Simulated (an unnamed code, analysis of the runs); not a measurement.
# Scatterers in a linear Li chain, part 5 of 6

Wanted: T(E), conductance and thermopower of the chain with each of a few defects.

unnamed code; DFT PBE, plane waves, PAW; relaxation of a chain's period (the session's first sound run).

So far, conductance of the junction (G₀): step 5 (the open system, 15 atoms, spin collinear) 4.5e-7; step 8 (the open system, 15 atoms, spin collinear (run 2)) 5.4e-8.

### 9. Relaxing the junction, 13 atoms, spin none, defect one Li replaced by K

This step: DFT PBE, plane waves, PAW; relaxation of a junction in a chain, ends held (unnamed code).

System of this step: linear Li chain, one Li replaced by K. The cell holds 13 atoms: 12 Li and 1 K. Its edges and angles: a = 7.500 Å, b = 7.500 Å, c = 40.498 Å, α = 90.0°, β = 90.0°, γ = 90.0°. Regions: held atoms, 7 atoms (7 Li); free atoms, 6 atoms (5 Li and 1 K). Vacuum lies along a and b. The structure's axis is c.

6 atoms at the defect are free to relax, while 7 stay where the perfect chain has them, so that the ends still repeat as a lead.

The input, input.yaml:

```yaml
crystal:
  lattice:
    - [7.5, 0.0, 0.0]
    - [0.0, 7.5, 0.0]
    - [0.0, 0.0, 40.4983893772]
  atoms:
    - { symbol: Li, position: [0.5, 0.5, 0.0] }
    - { symbol: Li, position: [0.5, 0.5, 0.074358872] }
    - { symbol: Li, position: [0.5, 0.5, 0.148717745] }
    - { symbol: Li, position: [0.5, 0.5, 0.223076617] }
    - { symbol: Li, position: [0.5, 0.5, 0.29743549] }
    - { symbol: Li, position: [0.5, 0.5, 0.371794362] }
    - { symbol: K, position: [0.5, 0.5, 0.462820564] }
    - { symbol: Li, position: [0.5, 0.5, 0.553846766] }
    - { symbol: Li, position: [0.5, 0.5, 0.628205638] }
    - { symbol: Li, position: [0.5, 0.5, 0.70256451] }
    - { symbol: Li, position: [0.5, 0.5, 0.776923383] }
    - { symbol: Li, position: [0.5, 0.5, 0.851282255] }
    - { symbol: Li, position: [0.5, 0.5, 0.925641128] }
kpoints:
  mp_grid: { grid: [1, 1, 2] }
scf:
  occupations: { method: fermi_dirac, width: 0.05 }
hamiltonian:
  xc: pbe
relax:
  constraints: [{ sites: [0, 1, 2, 3, 10, 11, 12] }]
  f_tol: 0.03
  max_steps: 40
```

On the command line:

```
> dft run input.yaml --threads 4 --pin off --max-ram 8192MiB --backend cpu --events-out ev --progress --plain --runs-dir out
```

Numbers of over 12 decimals in the logs are rounded to 6 here.

What it wrote:

```text
Warning: crystal.symmetry: narrowed to the stabiliser of the relax constraints — unitary ops 16 → 8; lowered at sites 3, 9 (the operations that carried what is held of a site onto what its image site leaves free; the constrained walk keeps no symmetry that its constraints do not admit)
[...]
Crystal: 13 atoms, lattice volume = 2278.034 Å³
Basis set: ecut = 420 eV, 44535 PW (Γ), exchange–correlation on 108×108×576 points (8 copies of the dense FFT grid, shifted against one another)
Bands: 36, of which v1, the nominal top of the filled ones, is band 23 counted from 1 (22 counted from 0)
Symmetry: 8 space group operations
k-points: 2
[...]
SCF iter   1: F=—  HF=-3982.402523 eV  |F-HF|=—  |Δ(HF+E_count)|=         —  Δρ=1.30e-3  dr2=2.16e0  ethr=1.77e-3  ⟨swp⟩=17.0  Hψ=551  notcnv=0
[...]
SCF iter   6: F=-3982.273626 eV  HF=-3982.273623 eV  |F-HF|=2.37e-6  |Δ(HF+E_count)|=   2.58e-5  Δρ=6.79e-6  dr2=3.31e-6  ethr=5.00e-8  ⟨swp⟩=4.0  Hψ=241  notcnv=0
SCF 1 converged in 6 iterations: F = -3982.273626 eV  dr2 = 3.31e-6
[...]
relax step   1: F+E_penalty+E_count = -3982.27362566 eV  Δ(F+E_penalty+E_count) = +0.000e0 eV  max|allowed force component| = 3.277e-2 eV/Å  Δτ_max = 0.0000 Å  (6 SCF iters, dr2 threshold 2.25e-5 eV, accepted)
[...]
SCF iter   6: F=-3982.274355 eV  HF=-3982.274355 eV  |F-HF|=1.79e-9  |Δ(HF+E_count)|=   2.31e-8  Δρ=4.61e-7  dr2=8.88e-9  ethr=2.22e-10  ⟨swp⟩=4.0  Hψ=169  notcnv=0
SCF 2 converged in 6 iterations: F = -3982.274355 eV  dr2 = 8.88e-9
[...]
relax step   2: F+E_penalty+E_count = -3982.27435523 eV  Δ(F+E_penalty+E_count) = -7.296e-4 eV  max|allowed force component| = 2.038e-2 eV/Å  Δτ_max = 0.0174 Å  (6 SCF iters, accepted)
SCF converged after 6 iterations
Free energy (F): -3982.274355 eV
[...]
Internal energy: -3982.206481 eV  (E = F + TS)
E sigma→0 (E₀):  -3982.240418 eV
Entropy (-TS):   -0.067874 eV (-5.221 meV/atom)
Fermi energy:    -2.630297 eV
[...]
--- Forces (eV/Å), atoms counted from 1 ---
  atom   1  Li     0.00000000    -0.00000000     0.00136180
  atom   2  Li    -0.00000000     0.00000000    -0.00219309
  atom   3  Li     0.00000000    -0.00000000     0.00468288
  atom   4  Li    -0.00000000     0.00000000    -0.00207416
  atom   5  Li     0.00000000     0.00000000     0.02037674
  atom   6  Li    -0.00000000     0.00000000    -0.00328239
  atom   7  K      0.00000000     0.00000000     0.00001660
  atom   8  Li     0.00000000    -0.00000000     0.00293088
  atom   9  Li    -0.00000000     0.00000000    -0.02027802
  atom  10  Li     0.00000000    -0.00000000     0.00534203
  atom  11  Li    -0.00000000    -0.00000000    -0.00745246
  atom  12  Li     0.00000000    -0.00000000     0.00186588
  atom  13  Li    -0.00000000     0.00000000    -0.00127790
  max |Σ_I F_I| component: 1.88e-5 eV/Å
--- Relaxed structure (2 steps of the walk, 2 accepted, 0 SCFs on fresh bases) ---
  F+E_penalty+E_count = -3982.27435523 eV   max|allowed force component| = 2.038e-2 eV/Å
  atoms:
    - { symbol: Li, position: [0.5, 0.5, -1.5384614469123786e-10] }
    - { symbol: Li, position: [0.5, 0.5, 0.074359] }
    - { symbol: Li, position: [0.5, 0.5, 0.148718] }
    - { symbol: Li, position: [0.5, 0.5, 0.223077] }
    - { symbol: Li, position: [0.5, 0.5, 0.297767] }
    - { symbol: Li, position: [0.5, 0.5, 0.371946] }
    - { symbol: K, position: [0.5, 0.5, 0.462777] }
    - { symbol: Li, position: [0.5, 0.5, 0.553604] }
    - { symbol: Li, position: [0.5, 0.5, 0.627776] }
    - { symbol: Li, position: [0.5, 0.5, 0.702448] }
    - { symbol: Li, position: [0.5, 0.5, 0.776923] }
    - { symbol: Li, position: [0.5, 0.5, 0.851282] }
    - { symbol: Li, position: [0.5, 0.5, 0.925641] }
```

Elapsed: 5.8 s, on 4 threads of Intel Xeon Platinum 8488C (Sapphire Rapids), shared host; peak memory 1.8 GiB.

The steps of the relaxation:

| step | energy less that of the first step (eV) | largest force component (eV/Å) |
| --- | --- | --- |
| 1 | 0.0000 | 0.0328 |
| 2 | -0.0007 | 0.0204 |

The atoms that moved most (Å):

| atom | dx | dy | dz | length |
| --- | --- | --- | --- | --- |
| Li9 | 0.000 | 0.000 | -0.017 | 0.017 |
| Li5 | 0.000 | 0.000 | 0.013 | 0.013 |
| Li8 | 0.000 | 0.000 | -0.010 | 0.010 |
| Li6 | 0.000 | 0.000 | 0.006 | 0.006 |

This step gave:

```
energy at zero smearing : -3982.2404 eV
```

The largest force component on a free atom ends at 0.020 eV/Å, under the limit of 0.03. K ends nearest to Li at 3.68 Å and Li at 3.68 Å.

### 10. Transmission, 13 atoms, spin none

This step: DFT PBE, plane waves, PAW; transmission of a junction in a chain (unnamed code).

The transmission is computed for this geometry, without spin, unlike the transmission run before.

The input, input.yaml:

```yaml
crystal:
  lattice:
    - [7.5, 0.0, 0.0]
    - [0.0, 7.5, 0.0]
    - [0.0, 0.0, 40.4983893772]
  atoms:
    - { symbol: Li, position: [0.5, 0.5, -2.0e-10] }
    - { symbol: Li, position: [0.5, 0.5, 0.0743588723] }
    - { symbol: Li, position: [0.5, 0.5, 0.1487177448] }
    - { symbol: Li, position: [0.5, 0.5, 0.2230766173] }
    - { symbol: Li, position: [0.5, 0.5, 0.297767271] }
    - { symbol: Li, position: [0.5, 0.5, 0.3719460504] }
    - { symbol: K, position: [0.5, 0.5, 0.4627765702] }
    - { symbol: Li, position: [0.5, 0.5, 0.5536036965] }
    - { symbol: Li, position: [0.5, 0.5, 0.6277755214] }
    - { symbol: Li, position: [0.5, 0.5, 0.7024475429] }
    - { symbol: Li, position: [0.5, 0.5, 0.7769233828] }
    - { symbol: Li, position: [0.5, 0.5, 0.8512822553] }
    - { symbol: Li, position: [0.5, 0.5, 0.9256411278] }
kpoints:
  mp_grid: { grid: [1, 1, 3] }
scf:
  occupations: { method: fermi_dirac, width: 0.05 }
hamiltonian:
  xc: pbe
output:
  transmission:
    e_range: [-2, 2]
    de: 0.035
    kmesh: [1, 1]
    reduced_basis: true
    leads: [[12, 0]]
  dos: { projected: true, e_range: [-4, 3] }
  write_potential: true
  write_density: true
  volumetric_format: npy
```

What it wrote:

```text
[...]
Crystal: 13 atoms, lattice volume = 2278.034 Å³
Basis set: ecut = 420 eV, 44535 PW (Γ)
Bands: 36, of which v1, the nominal top of the filled ones, is band 23 counted from 1 (22 counted from 0)
Symmetry: 8 space group operations
[...]
k-points: 2 of 3 (time reversal used)
[...]
SCF iter   1: F=—  HF=-3982.402471 eV  |F-HF|=—  |Δ(HF+E_count)|=         —  Δρ=1.32e-3  dr2=2.12e0  ethr=1.77e-3  ⟨swp⟩=18.0  Hψ=635  notcnv=0
[...]
SCF iter   8: F=-3982.272199 eV  HF=-3982.272199 eV  |F-HF|=1.60e-9  |Δ(HF+E_count)|=   3.91e-7  Δρ=1.22e-6  dr2=6.86e-8  ethr=2.22e-10  ⟨swp⟩=14.0  Hψ=332  notcnv=0
SCF 1 converged in 8 iterations: F = -3982.272199 eV  dr2 = 6.86e-8
[...]
transmission: 51 of 306 steps passed
transmission: 102 of 306 steps passed
[...]
transmission: 306 of 306 steps passed
[...]
SCF converged after 8 iterations
Free energy (F): -3982.272199 eV
[...]
Internal energy: -3982.196614 eV  (E = F + TS)
E sigma→0 (E₀):  -3982.234407 eV
Entropy (-TS):   -0.075585 eV (-5.814 meV/atom)
Fermi energy:    -2.631100 eV
[...]
--- Band table (eV) ---
  k-point 0: bands = [... 19 lower, -3.1200, -3.0745, -2.7631, -2.7209, -2.2806, -2.2708, -1.7662, -1.7261, ... 9 higher]
  k-point 1: bands = [... 19 lower, -3.1842, -2.9957, -2.8709, -2.5982, -2.4400, -2.1027, -1.9244, -1.5775, ... 9 higher]
--- Transmission ---
  basis      : 497 plane waves across, 51 finite elements along
  points     : 1, standing for a mesh of 1 x 1
[...]
filled         : 3.1 meV over the level at which it is neutral
    channels       : 1.000000e0 a spin
[...]
junction   : crystal 0 to crystal 0, -1.51 to 35.98 Å
    transmission   : 9.264039e-1 a spin
    error estimate : 3.781794e-4 a spin from the reduction of the transverse basis, at the most 2.264991e-3 at -0.740000 eV
    conductance    : 1.2773e14 S/m² at 300 K (1.2775e14 on every other energy)
[...]
resistance     : 5.6901e-4 Ω µm² beyond half of each lead's own
```

The job ended after 18 s (4 threads; peak memory 1.5 GiB).

Numbers from this step:

```yaml
energy_at_zero_smearing: -3982.2344 eV
transmission_at_the_energy_nearest_the_fermi_level_one_spin: 0.9264
step_of_the_lead_s_hamiltonian: 5.5 meV
conductance_of_the_junction: 0.9273 G₀
```

The transmission, one spin by energy, zero at the Fermi level:

| energy (eV) | transmission, one spin |
| --- | --- |
| -2.000 | 0 |
| -1.790 | 0 |
| -1.615 | 0 |
| -1.405 | 0 |
| -1.195 | 0 |
| -0.985 | 0 |
| -0.810 | 0 |
| -0.600 | 0.773 |
| -0.390 | 0.796 |
| -0.215 | 0.867 |
| -0.005 | 0.926 |
| 0.205 | 0.972 |
| 0.415 | 1.000 |
| 0.450 | 1.000 |
| 0.590 | 0.992 |
| 0.800 | 0.961 |
| 1.010 | 0.915 |
| 1.185 | 0.865 |
| 1.395 | 0 |
| 1.605 | 0 |
| 1.815 | 0.0854 |

The open channels of the lead, one spin by energy, zero at the Fermi level:

| energy (eV) | open channels of the lead, one spin |
| --- | --- |
| -2.00 | 0 |
| -1.90 | 0 |
| -1.79 | 0 |
| -1.69 | 0 |
| -1.58 | 0 |
| -1.48 | 0 |
| -1.37 | 0 |
| -1.23 | 0 |
| -1.12 | 0 |
| -1.02 | 0 |
| -0.92 | 0 |
| -0.81 | 0 |
| -0.70 | 1 |
| -0.60 | 1 |
| -0.49 | 1 |
| -0.39 | 1 |
| -0.28 | 1 |
| -0.18 | 1 |
| -0.07 | 1 |
| -0.01 | 1 |
| 0.07 | 1 |
| 0.17 | 1 |
| 0.28 | 1 |
| 0.38 | 1 |
| 0.48 | 1 |
| 0.59 | 1 |
| 0.69 | 1 |
| 0.80 | 1 |
| 0.91 | 1 |
| 1.01 | 1 |
| 1.11 | 1 |
| 1.22 | 1 |
| 1.36 | 1 |
| 1.47 | 0 |
| 1.57 | 0 |
| 1.68 | 0 |
| 1.78 | 2 |
| 1.89 | 2 |
| 1.99 | 2 |

Projected DOS an atom over height of the atomic layer and energy from the Fermi level. Layers: Li Li Li Li Li K Li Li Li Li Li Li Li (hydrogen named only where alone); broadened by a Gaussian of 0.15 eV, since few k-points sample the long cell.

Ten even steps from '_' (0.00 states/eV) to '@' (1.58 states/eV), each cell a mean:
```
____....______....________
......::::..::::......::::
::::::::::--::::::::::::::
----::::::==::::::----::::
--------::==::------------
--==------++------==------
====++--==++++--++========
******++##++##++**********
%%%%%%@@@@++@@@@%%%%%%%%%%
======++==::==++==========
__________________________
__________________________
__________________________
__________________________
__________________________
__________________________
__________________________
__________________________
__________________________
__________________________
__________________________
__________________________
```
Columns: height of the atomic layer (Å) from 3.01 to 40.5 (not evenly spaced); rows upwards: energy from the Fermi level (eV) from -3.98 to 1.47.

The conductance is 0.927 G₀, with 1 channel a spin open in the lead. The lead's Hamiltonian steps by 5.5 meV, which the program lets pass, though it counts in the error estimate.

### 11. Conductance and thermopower from T(E), 13 atoms

This step: Landauer integrals over the computed T(E), interpolated linearly between its energies (analysis of the runs above).

Numbers from this step:

```yaml
conductance_at_300_k_interpolated_from_t_e: 0.9273 G₀
thermopower_at_300_k: -1.744 μV/K
lorenz_number_over_l0: 0.9985
```

T(E) held rigid; rough near sharp steps of T(E). The conductance at 300 K by shift of the leads' level:

| shift of the leads' level (eV) | conductance at 300 K (G₀) |
| --- | --- |
| -0.900 | 0.00353 |
| -0.800 | 0.138 |
| -0.650 | 0.777 |
| -0.550 | 0.773 |
| -0.450 | 0.783 |
| -0.350 | 0.812 |
| -0.200 | 0.872 |
| -0.100 | 0.904 |
| 0.000 | 0.927 |
| 0.150 | 0.960 |
| 0.250 | 0.981 |
| 0.350 | 0.995 |
| 0.450 | 0.999 |
| 0.600 | 0.990 |
| 0.700 | 0.977 |
| 0.800 | 0.961 |
| 0.950 | 0.929 |
| 1.050 | 0.905 |
| 1.150 | 0.875 |
| 1.250 | 0.814 |
| 1.400 | 0.190 |
| 1.500 | 0.00573 |

T(E) held rigid; rough near sharp steps of T(E). The thermopower at 300 K by shift of the leads' level:

| shift of the leads' level (eV) | thermopower at 300 K (μV/K) |
| --- | --- |
| -0.900 | -547 |
| -0.800 | -226 |
| -0.650 | -4.72 |
| -0.550 | -0.0707 |
| -0.450 | -1.83 |
| -0.350 | -3.29 |
| -0.200 | -3.08 |
| -0.100 | -2.19 |
| 0.000 | -1.74 |
| 0.150 | -1.66 |
| 0.250 | -1.34 |
| 0.350 | -0.680 |
| 0.450 | 0.0208 |
| 0.600 | 0.761 |
| 0.700 | 1.11 |
| 0.800 | 1.42 |
| 0.950 | 1.83 |
| 1.050 | 2.14 |
| 1.150 | 3.25 |
| 1.250 | 11.6 |
| 1.400 | 182 |
| 1.500 | 492 |

The two levels move by half the bias each and T(E) is held rigid. Table of current from the zero-bias T(E) by bias:

| bias (V) | current from the zero-bias T(E) (μA) |
| --- | --- |
| 0.000 | 0 |
| 0.100 | 7.18 |
| 0.200 | 14.4 |
| 0.300 | 21.5 |
| 0.400 | 28.7 |
| 0.500 | 35.8 |
| 0.600 | 42.9 |
| 0.700 | 49.9 |
| 0.800 | 56.9 |
| 0.900 | 63.8 |
| 1.000 | 70.7 |
| 1.100 | 77.6 |
| 1.200 | 84.4 |
| 1.300 | 91.2 |
| 1.400 | 98.0 |
| 1.500 | 104 |
| 1.600 | 109 |
| 1.700 | 113 |
| 1.800 | 117 |
| 1.900 | 120 |
| 2.000 | 124 |

The thermopower is -1.74 μV/K. The Lorenz ratio is 1.00, where the Wiedemann-Franz law gives 1. Moving the level by up to 0.1 eV either way gives -2.2 to -1.7 μV/K.

(Continued in part 6 of 6.)

[Logs are printed without paths, hosts, clocks, repeated set-up lines and the standing remarks that a program may print on its own settings, such as how far it seeks lower states.]

[Hosts, paths, dates, database ids (printed as entryN), source tags and the programs' standing remarks are cut or masked in the printed files.]
